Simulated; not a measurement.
# The 1T-NiS2 monolayer under a gate

Wanted: Fermi level and gate voltage of the 1T-NiS2 monolayer as it is charged.

Calculated with an electronic-structure code; plane-wave DFT, PBE-D3(BJ), built-in PAW, in the first sound run; inputs show where later runs differ.

### 1. Set-up

The cell holds 3 atoms: 2 S and 1 Ni. Its edges and angles: a = 3.350 Å, b = 3.350 Å, c = 35.037 Å, α = 90.0°, β = 90.0°, γ = 120.0°. Vacuum lies along c.

### 2. Relaxation

The starting cell is a guess, so the in-plane lattice and the atoms are relaxed first, with the slab cut off from its images along the normal.

The input, input.yaml:

```yaml
crystal:
  lattice:
    - [3.35, 0.0, 0.0]
    - [-1.675, 2.9011851027, 0.0]
    - [0.0, 0.0, 35.0374127393]
  atoms:
    - { symbol: S, position: [0.6666666667, 0.3333333333, 0.4709251828] }
    - { symbol: Ni, position: [0.0, 0.0, 0.5] }
    - { symbol: S, position: [0.3333333333, 0.6666666667, 0.5290748172] }
  periodic: [true, true, false]
kpoints:
  mp_grid: { grid: [12, 12, 1] }
hamiltonian:
  xc: pbe
  dispersion: d3bj
scf:
  occupations: { method: fermi_dirac, width: 0.05 }
  convergence: { dr2_threshold: 1.0e-09 }
relax:
  f_tol: 0.004
  max_steps: 90
  cell: {}
output:
  write_potential: true
  write_density: true
  volumetric_format: npy
```

The run is started by

```bash
dft run input.yaml --threads 4 --pin off --max-ram 8192MiB --backend cpu --events-out ev --progress --plain --runs-dir out
```

Numbers of over 12 decimals in the logs are rounded to 6 here.

Log:

```text
Warning: relax.cell: scf.convergence.dr2_threshold = 1e-9 eV is looser than the 2.0704032981e-10 eV advised for a relaxation that steers and ends on the stress (1e-10 eV for each atom of the cell: 3, times the square of relax.cell.stress_2d_tol = 0.05 N/m over 12.0 Å (the atoms' height at the walk's start and 5 Å past either face), 4.154e-2 GPa, over a crystal's default 0.05). What an SCF threshold leaves in a stress goes as its square root, and in the free energy as the threshold itself, and one threshold admits the most on a small cell: [figures from the program's tests cut] Set scf.convergence.dr2_threshold to 2.0704032981e-10 eV or tighter. [rest of the remark cut]
Engine: dft, x86_64-unknown-linux-gnu
Pseudopotentials: kind: paw
Pseudopotential: S, paw, valence charge 6, recommended cutoff 420 eV (normal), S.paw
Pseudopotential: Ni, paw, valence charge 18, recommended cutoff 420 eV (normal), Ni.paw
Functional definition: PBE
  parameter kappa = 0.804
  parameter beta = 0.066725
  exchange = pbe_x(kappa = kappa, mu = beta*pi^2/3)
  correlation = pbe_c(beta = beta)
Crystal: 3 atoms, lattice volume = 340.528 Å³
Basis set: ecut = 420 eV, 6753 PW (Γ), exchange–correlation on 48×48×480 points (8 copies of the dense FFT grid, shifted against one another)
Bands: 19, of which v1, the nominal top of the filled ones, is band 15 counted from 1 (14 counted from 0)
Symmetry: 12 space group operations
Space group: P-3m1 (ITA 164), of the structure as read, at distance tolerance 7.0e-5 Å
k-points: 19 of 144
Non-local potential: S, projectors of the file, l = 0: 2, l = 1: 2, l = 2: 2
Non-local potential: Ni, projectors of the file, l = 0: 3, l = 1: 2, l = 2: 3, l = 3: 1
PAW form: soft (Blöchl's): semilocal exchange-correlation on the pseudo side does not see the compensation charge
PAW one-centre angular grid: S, 110 points (default); XC on 64 Gauss nodes
PAW one-centre angular grid: Ni, 590 points (default); XC on 64 Gauss nodes
Initial density: superposition of atomic densities (neutral atoms: chi_scale 0, normalization atom), corrected by the library's trained network
Initial wavefunctions: pseudopotential atomic-orbital guess
Functional: x = pbe(κ = 0.804, μ = 0.219515), c = pbe(β = 0.066725)
SCF iter   1: F=—  HF=-7644.989290 eV  |F-HF|=—  |Δ(HF+E_count)|=         —  Δρ=2.65e-3  dr2=1.68e-2  ethr=1.77e-3  ⟨swp⟩=13.8  Hψ=3288  notcnv=0
preconditioner: auto → Resta (q_TF=auto, 1.820 Å⁻¹)  ε∞=2.1  [insulator: Δε(μ)=0.510 eV  Ē_g=9.020 eV  σ=0.050 eV  W_gap=0.99  n_scr=20 (ndim 8)  ℏωp=9.4 eV  f_vac=0.827  D(μ)=0.03/eV (n_scr^D=0)  ε∞_Penn≈2.1  vacuum switching on, ρ_ref=5.9e-3 e/Å³]
SCF iter   2: F=—  HF=-7644.997302 eV  |F-HF|=—  |Δ(HF+E_count)|=   8.01e-3  Δρ=6.19e-3  dr2=1.00e-1  ethr=5.60e-5  ⟨swp⟩=3.4  Hψ=1115  notcnv=0
preconditioner: auto → LDOS  [insulator: Δε(μ)=0.420 eV  Ē_g=9.060 eV  σ=0.050 eV  W_gap=0.97  n_scr=20 (ndim 8)  ℏωp=9.4 eV  f_vac=0.828  D(μ)=0.07/eV (n_scr^D=2)  ε∞_Penn≈2.1  β→1.0]
SCF iter   3: F=—  HF=-7644.989150 eV  |F-HF|=—  |Δ(HF+E_count)|=   8.15e-3  Δρ=2.13e-3  dr2=1.17e-2  ethr=5.60e-5  ⟨swp⟩=3.2  Hψ=773  notcnv=0
SCF iter   4: F=—  HF=-7644.987909 eV  |F-HF|=—  |Δ(HF+E_count)|=   1.24e-3  Δρ=1.35e-4  dr2=4.50e-5  ethr=3.91e-5  ⟨swp⟩=2.7  Hψ=627  notcnv=0
SCF iter   5: F=—  HF=-7644.987973 eV  |F-HF|=—  |Δ(HF+E_count)|=   6.45e-5  Δρ=1.08e-4  dr2=2.32e-5  ethr=1.50e-7  ⟨swp⟩=3.4  Hψ=911  notcnv=0
SCF iter   6: F=—  HF=-7644.987962 eV  |F-HF|=—  |Δ(HF+E_count)|=   1.08e-5  Δρ=5.01e-5  dr2=4.74e-6  ethr=7.73e-8  ⟨swp⟩=2.7  Hψ=605  notcnv=0
SCF iter   7: F=—  HF=-7644.987956 eV  |F-HF|=—  |Δ(HF+E_count)|=   6.19e-6  Δρ=1.65e-5  dr2=5.17e-7  ethr=1.58e-8  ⟨swp⟩=2.5  Hψ=666  notcnv=0
SCF iter   8: F=—  HF=-7644.987928 eV  |F-HF|=—  |Δ(HF+E_count)|=   2.83e-5  Δρ=2.49e-6  dr2=1.35e-8  ethr=1.72e-9  ⟨swp⟩=2.9  Hψ=781  notcnv=0
SCF iter   9: F=-7644.987928 eV  HF=-7644.987928 eV  |F-HF|=7.64e-10  |Δ(HF+E_count)|=   3.95e-9  Δρ=1.30e-7  dr2=6.53e-11  ethr=3.33e-12  ⟨swp⟩=10.7  Hψ=3522  notcnv=0
SCF 1 converged in 9 iterations: F = -7644.987928 eV  dr2 = 6.53e-11
  greatest PAW one-centre occupation: 1.000 electrons in one spin orbital (limit 2), on the Ni atom at site 1 (counted from 0), in its partial waves of l = 1
relax step   1: F+E_penalty+E_count = -7644.98792786 eV  Δ(F+E_penalty+E_count) = +0.000e0 eV  max|allowed force component| = 1.949e0 eV/Å  Δτ_max = 0.0000 Å  P = +4.377 N/m  Ω = 340.528 Å³  fix = [c, alpha, beta]  reactions: c +0.000 N/m  (9 SCF iters, accepted)
Crystal: 3 atoms, lattice volume = 332.223 Å³
Basis set: ecut = 420 eV, 6597 PW (Γ), exchange–correlation on 48×48×480 points (8 copies of the dense FFT grid, shifted against one another)
Initial density: handed on by an earlier stage of this run
Initial wavefunctions: those handed on with the density
iter 1 solved again at ethr=1.23e-4 eV; its pass at ethr=3.10e-3 eV (dr2=3.68e-2 eV) is discarded
SCF iter   1: F=—  HF=-7645.254907 eV  |F-HF|=—  |Δ(HF+E_count)|=         —  Δρ=5.78e-3  dr2=3.77e-2  ethr=1.23e-4  ⟨swp⟩=3.2  Hψ=2967  notcnv=0
preconditioner: auto → Resta (q_TF=auto, 1.827 Å⁻¹)  ε∞=2.2  [insulator: Δε(μ)=0.694 eV  Ē_g=8.772 eV  σ=0.050 eV  W_gap=1.00  n_scr=20 (ndim 8)  ℏωp=9.6 eV  f_vac=0.821  D(μ)=0.00/eV (n_scr^D=0)  ε∞_Penn≈2.2  vacuum switching on, ρ_ref=5.6e-3 e/Å³]
SCF iter   2: F=—  HF=-7645.264799 eV  |F-HF|=—  |Δ(HF+E_count)|=   9.89e-3  Δρ=8.33e-3  dr2=1.68e-1  ethr=1.23e-4  ⟨swp⟩=2.3  Hψ=617  notcnv=0  recentre
SCF iter   3: F=—  HF=-7645.252916 eV  |F-HF|=—  |Δ(HF+E_count)|=   1.19e-2  Δρ=4.70e-3  dr2=4.02e-2  ethr=1.23e-4  ⟨swp⟩=3.8  Hψ=948  notcnv=0
SCF iter   4: F=—  HF=-7645.248531 eV  |F-HF|=—  |Δ(HF+E_count)|=   4.39e-3  Δρ=1.90e-3  dr2=3.25e-3  ethr=1.23e-4  ⟨swp⟩=2.4  Hψ=507  notcnv=0
SCF iter   5: F=—  HF=-7645.248715 eV  |F-HF|=—  |Δ(HF+E_count)|=   1.84e-4  Δρ=1.13e-3  dr2=2.79e-3  ethr=1.08e-5  ⟨swp⟩=3.0  Hψ=748  notcnv=0
SCF iter   6: F=—  HF=-7645.248409 eV  |F-HF|=—  |Δ(HF+E_count)|=   3.06e-4  Δρ=3.00e-4  dr2=1.48e-4  ethr=9.31e-6  ⟨swp⟩=1.5  Hψ=408  notcnv=0
SCF iter   7: F=—  HF=-7645.248404 eV  |F-HF|=—  |Δ(HF+E_count)|=   4.95e-6  Δρ=2.66e-5  dr2=1.60e-6  ethr=4.92e-7  ⟨swp⟩=2.7  Hψ=713  notcnv=0
SCF iter   8: F=—  HF=-7645.248370 eV  |F-HF|=—  |Δ(HF+E_count)|=   3.38e-5  Δρ=4.05e-6  dr2=5.10e-8  ethr=5.33e-9  ⟨swp⟩=3.4  Hψ=774  notcnv=0
SCF iter   9: F=—  HF=-7645.248370 eV  |F-HF|=—  |Δ(HF+E_count)|=   4.86e-8  Δρ=1.11e-6  dr2=2.09e-9  ethr=1.70e-10  ⟨swp⟩=3.1  Hψ=775  notcnv=0
[...]
Crystal: 3 atoms, lattice volume = 331.864 Å³
iter 1 solved again at ethr=6.98e-6 eV; its pass at ethr=3.10e-3 eV (dr2=2.09e-3 eV) is discarded
SCF iter   1: F=—  HF=-7645.267662 eV  |F-HF|=—  |Δ(HF+E_count)|=         —  Δρ=1.37e-3  dr2=2.11e-3  ethr=6.98e-6  ⟨swp⟩=3.7  Hψ=2812  notcnv=0
preconditioner: auto → Resta (q_TF=auto, 1.828 Å⁻¹)  ε∞=2.2  [insulator: Δε(μ)=0.516 eV  Ē_g=8.661 eV  σ=0.050 eV  W_gap=0.99  n_scr=20 (ndim 8)  ℏωp=9.6 eV  f_vac=0.820  D(μ)=0.02/eV (n_scr^D=0)  ε∞_Penn≈2.2  vacuum switching on, ρ_ref=5.4e-3 e/Å³]
SCF iter   2: F=—  HF=-7645.267570 eV  |F-HF|=—  |Δ(HF+E_count)|=   9.28e-5  Δρ=1.33e-3  dr2=3.78e-3  ethr=6.98e-6  ⟨swp⟩=2.2  Hψ=493  notcnv=0
SCF iter   3: F=—  HF=-7645.268319 eV  |F-HF|=—  |Δ(HF+E_count)|=   7.49e-4  Δρ=2.09e-3  dr2=1.19e-2  ethr=6.98e-6  ⟨swp⟩=3.2  Hψ=770  notcnv=0  recentre
SCF iter   4: F=—  HF=-7645.267195 eV  |F-HF|=—  |Δ(HF+E_count)|=   1.12e-3  Δρ=1.85e-4  dr2=5.38e-5  ethr=6.98e-6  ⟨swp⟩=2.8  Hψ=657  notcnv=0
SCF iter   5: F=—  HF=-7645.267230 eV  |F-HF|=—  |Δ(HF+E_count)|=   3.43e-5  Δρ=5.37e-5  dr2=7.93e-6  ethr=1.79e-7  ⟨swp⟩=3.3  Hψ=737  notcnv=0
SCF iter   6: F=—  HF=-7645.267235 eV  |F-HF|=—  |Δ(HF+E_count)|=   5.11e-6  Δρ=7.32e-6  dr2=1.46e-7  ethr=2.64e-8  ⟨swp⟩=2.6  Hψ=627  notcnv=0
SCF iter   7: F=—  HF=-7645.267203 eV  |F-HF|=—  |Δ(HF+E_count)|=   3.18e-5  Δρ=1.57e-6  dr2=7.20e-9  ethr=4.85e-10  ⟨swp⟩=3.1  Hψ=795  notcnv=0
SCF iter   8: F=-7645.267203 eV  HF=-7645.267203 eV  |F-HF|=5.69e-10  |Δ(HF+E_count)|=   1.86e-8  Δρ=5.13e-7  dr2=6.18e-10  ethr=3.33e-12  ⟨swp⟩=11.5  Hψ=2982  notcnv=0
SCF 3 converged in 8 iterations: F = -7645.267203 eV  dr2 = 6.18e-10
relax step   3: F+E_penalty+E_count = -7645.26720291 eV  Δ(F+E_penalty+E_count) = -1.883e-2 eV  max|allowed force component| = 5.998e-2 eV/Å  Δτ_max = 0.0353 Å  P = +0.467 N/m  Ω = 331.864 Å³  energy of the carried Pulay correction = +2.100e-4 eV  fix = [c, alpha, beta]  reactions: c +0.000 N/m  (8 SCF iters, accepted)
[...]
relax step   4: F+E_penalty+E_count = -7645.26792598 eV  Δ(F+E_penalty+E_count) = -7.231e-4 eV  max|allowed force component| = 4.021e-3 eV/Å  Δτ_max = 0.0016 Å  P = +0.102 N/m  Ω = 333.156 Å³  energy of the carried Pulay correction = +1.784e-4 eV  fix = [c, alpha, beta]  reactions: c +0.000 N/m  (7 SCF iters, accepted)
[...]
relax step   5: F+E_penalty+E_count = -7645.26796003 eV  Δ(F+E_penalty+E_count) = -3.406e-5 eV  max|allowed force component| = 4.586e-4 eV/Å  Δτ_max = 0.0008 Å  P = +0.009 N/m  Ω = 333.647 Å³  energy of the carried Pulay correction = +1.663e-4 eV  fix = [c, alpha, beta]  reactions: c +0.000 N/m  (7 SCF iters, accepted)
Initial wavefunctions: pseudopotential atomic-orbital guess (no wavefunctions were taken with the density)
iter 1 solved again at ethr=4.20e-7 eV; its pass at ethr=3.10e-3 eV (dr2=1.26e-4 eV) is discarded
SCF iter   1: F=—  HF=-7645.267837 eV  |F-HF|=—  |Δ(HF+E_count)|=         —  Δρ=5.73e-6  dr2=2.02e-8  ethr=4.20e-7  ⟨swp⟩=5.3  Hψ=4708  notcnv=0
eigensolver tolerance schedule: the retry pair's looser diagonalisation over-reported the residual by 6255.20 of it (diagonalisation noise at 5.60 of the residual, at the tolerance the schedule requests for it); recorded, not acted on — ethr = c·dr2/N_el stays at c = 1.0e-1
preconditioner: auto → Resta (q_TF=auto, 1.826 Å⁻¹)  ε∞=2.2  [insulator: Δε(μ)=0.526 eV  Ē_g=8.635 eV  σ=0.050 eV  W_gap=0.99  n_scr=20 (ndim 8)  ℏωp=9.5 eV  f_vac=0.821  D(μ)=0.02/eV (n_scr^D=0)  ε∞_Penn≈2.2  vacuum switching on, ρ_ref=5.4e-3 e/Å³]
SCF iter   2: F=—  HF=-7645.267835 eV  |F-HF|=—  |Δ(HF+E_count)|=   1.80e-6  Δρ=9.46e-6  dr2=2.17e-7  ethr=6.72e-11  ⟨swp⟩=5.6  Hψ=1369  notcnv=0
SCF iter   3: F=—  HF=-7645.267835 eV  |F-HF|=—  |Δ(HF+E_count)|=   8.07e-8  Δρ=1.83e-5  dr2=8.93e-7  ethr=6.72e-11  ⟨swp⟩=3.7  Hψ=826  notcnv=0  recentre
SCF iter   4: F=—  HF=-7645.267835 eV  |F-HF|=—  |Δ(HF+E_count)|=   8.52e-8  Δρ=1.07e-6  dr2=1.45e-9  ethr=6.72e-11  ⟨swp⟩=3.1  Hψ=779  notcnv=0
SCF iter   5: F=-7645.267835 eV  HF=-7645.267835 eV  |F-HF|=2.64e-11  |Δ(HF+E_count)|=   1.17e-9  Δρ=4.04e-7  dr2=2.13e-10  ethr=3.33e-12  ⟨swp⟩=16.4  Hψ=3325  notcnv=0
SCF 6 converged in 5 iterations: F = -7645.267835 eV  dr2 = 2.13e-10
relax step   6: F+E_penalty+E_count = -7645.26783495 eV  Δ(F+E_penalty+E_count) = +1.251e-4 eV  max|allowed force component| = 3.722e-4 eV/Å  Δτ_max = 0.0000 Å  P = +0.007 N/m  Ω = 333.647 Å³  fix = [c, alpha, beta]  reactions: c +0.000 N/m  stress off target by 7.17e-3 N/m on what of the cell is left free  SCF on the basis re-selected at this cell (its energy is not comparable with the rows above)  (5 SCF iters)
basis re-selected at this cell: Δ(F+E_penalty+E_count) = +1.251e-4 eV, ΔP = -0.002 N/m vs the last step (what re-selecting the basis moved, of the pressure what is left beyond the Pulay correction that the steps carried, after the strain that the cell walked since its last selection, with what the two solves' SCF thresholds leave and, on support functions, any second-order correction that the steps lacked; it is no m [...]
WARN: The output density's exchange-correlation potential varies sharply where the density is thin. Do not read a vacuum level from v_tot or v_xc, or from such a field of the output density. On a cell that repeats whose density bears no net charge and no dipole along the vacuum's axis use v_es (v_loc + v_h of the components); under efield.dipole_correction with no amplitude use v_es + v_field, which holds any externa [...]
SCF converged after 5 iterations
Free energy (F): -7645.267835 eV
Harris-Foulkes:  -7645.267835 eV  (|F-HF|=2.64e-11)
Internal energy: -7645.267553 eV  (E = F + TS)
E sigma→0 (E₀):  -7645.267694 eV
Entropy (-TS):   -0.000282 eV (-0.094 meV/atom)
Fermi energy:    -5.497309 eV
--- Per-component energies (eV) ---
  E_band       = -872.941930
  E_kinetic    = 494.131103
  E_local      = -71023.543330  (includes V_loc(G=0)·N_el)
  E_nonlocal   = 687.296154
  E_hartree    = 34889.685242
  E_xc         = -278.798674
  E_vxc        = -283.953397  (∫ρ·V_xc dr)
  E_paw        = -2825.443546  (= ΣΔE_a)
  E_vpaw       = -526.242188  (= ΣTr[D̂ρ^β])
  E_aug_tail   = 0.000544  (compensation charges beyond the density's cutoff)
  E_ewald      = 30412.128740
  E_disp       = -0.723785  (pairwise vdW)
  E_smearing   = -0.000282  (= −TS)
  E_closure    = -0.000000  (closes the sum)
  Σ components = -7645.267835   (vs F -7645.267835, Δ=0.00e0)
--- Forces (eV/Å), atoms counted from 1 ---
  atom   1  S     -0.00000000    -0.00000000     0.00037218
  atom   2  Ni     0.00000000     0.00000000     0.00000000
  atom   3  S      0.00000000     0.00000000    -0.00037218
  max |Σ_I F_I| component: 0.00e0 eV/Å
--- 2D stress c σ (N/m, compression-positive) ---
        0.007171       0.000000       0.000000
        0.000000       0.007171      -0.000000
        0.000000      -0.000000       0.000000
  P = ½ c Tr σ = 0.0072 N/m
--- Band table (eV; the first three rows and the last of 19) ---
  k-point 0: bands = [... 11 lower, -7.1560, -6.5891, -5.7315, -5.7315, -3.8556, -3.8556, -0.5805, -0.4343]
  k-point 1: bands = [... 11 lower, -7.2533, -6.4570, -6.0268, -5.8159, -4.2283, -3.9149, -0.4407, -0.3052]
  k-point 2: bands = [... 11 lower, -7.5422, -6.5385, -6.1652, -6.0847, -4.9498, -4.0164, -0.0729, 0.0247]
  k-point 18: bands = [... 11 lower, -8.7826, -8.0328, -7.2083, -7.2083, -4.9234, -4.9234, 1.1871, 2.8882]
  the weakly bound empty levels are not read free of the cell's end (no_gap_told)
--- Relaxed structure (5 steps of the walk, 5 accepted, 1 SCFs on fresh bases) ---
  F+E_penalty+E_count = -7645.26783495 eV   max|allowed force component| = 3.722e-4 eV/Å   (the final SCF, on the basis selected at the relaxed cell)
  cell:  # Å, volume = 333.6470 Å³
    - [3.315983, 0, 0]
    - [-1.657992, 2.871726, 0]
    - [0, 0, 35.0374127393]
  atoms:
    - { symbol: S, position: [0.666667, 0.333333, 0.466331] }
    - { symbol: Ni, position: [0, 0, 0.5] }
    - { symbol: S, position: [0.333333, 0.666667, 0.533669] }
```

It took 16 s on 4 threads of Intel Xeon at 2.70GHz, shared host; peak memory 0.69 GiB; 58 s of CPU time.

The steps of the relaxation:

| step | energy less that of the first step (eV) | largest force component (eV/Å) | volume (Å³) |
| --- | --- | --- | --- |
| 1 | 0.0000 | 1.9490 | 340.53 |
| 2 | -0.2604 | 0.4965 | 332.22 |
| 3 | -0.2793 | 0.0600 | 331.86 |
| 4 | -0.2800 | 0.0040 | 333.16 |
| 5 | -0.2800 | 0.0005 | 333.65 |
| 6* | -0.2799 | 0.0004 | 333.65 |

Relaxation steps marked * repeat the geometry before them on a plane-wave basis chosen anew for their cell, so energy and pressure can jump there.

Forces are held to the 12 operations that the run works with; a distortion that breaks them can't arise in this run.

| cell as run | before | after | change |
| --- | --- | --- | --- |
| a (Å) | 3.350 | 3.316 | -1.0 % |
| b (Å) | 3.350 | 3.316 | -1.0 % |

The atoms that moved most (Å, along periodic axes as changes of fractional coordinates times the final cell, across vacuum about the mean position):

| atom | dx | dy | dz | length |
| --- | --- | --- | --- | --- |
| S1 | 0.000 | 0.000 | -0.161 | 0.161 |
| S3 | 0.000 | 0.000 | 0.161 | 0.161 |

The relaxed structure:

```xyz
3
Lattice="3.3160 0.0000 0.0000 -1.6580 2.8717 0.0000 0.0000 0.0000 35.0374" Properties=species:S:1:pos:R:3
S     1.6580    0.9572   16.3390
Ni    0.0000    0.0000   17.5187
S     0.0000    1.9145   18.6984
```

Numbers from this step:

```
energy at zero smearing : -7645.2677 eV
```

The lattice constant a goes from 3.350 to 3.316 Å.

(Continued in part 2 of 3.)

[Logs are printed without paths, hosts, clocks, repeated set-up lines and the standing remarks that a program may print on its own settings, such as how far it seeks lower states.]

[Hosts, paths, dates, database ids (printed as entryN), source tags and the programs' standing remarks are cut or masked in the printed files.]

[Maps of the electrostatic potential energy from the program leave out the sawtooth potential of an applied field or a dipole correction, so their vacuum need not be flat; planar profiles and work functions include it.]
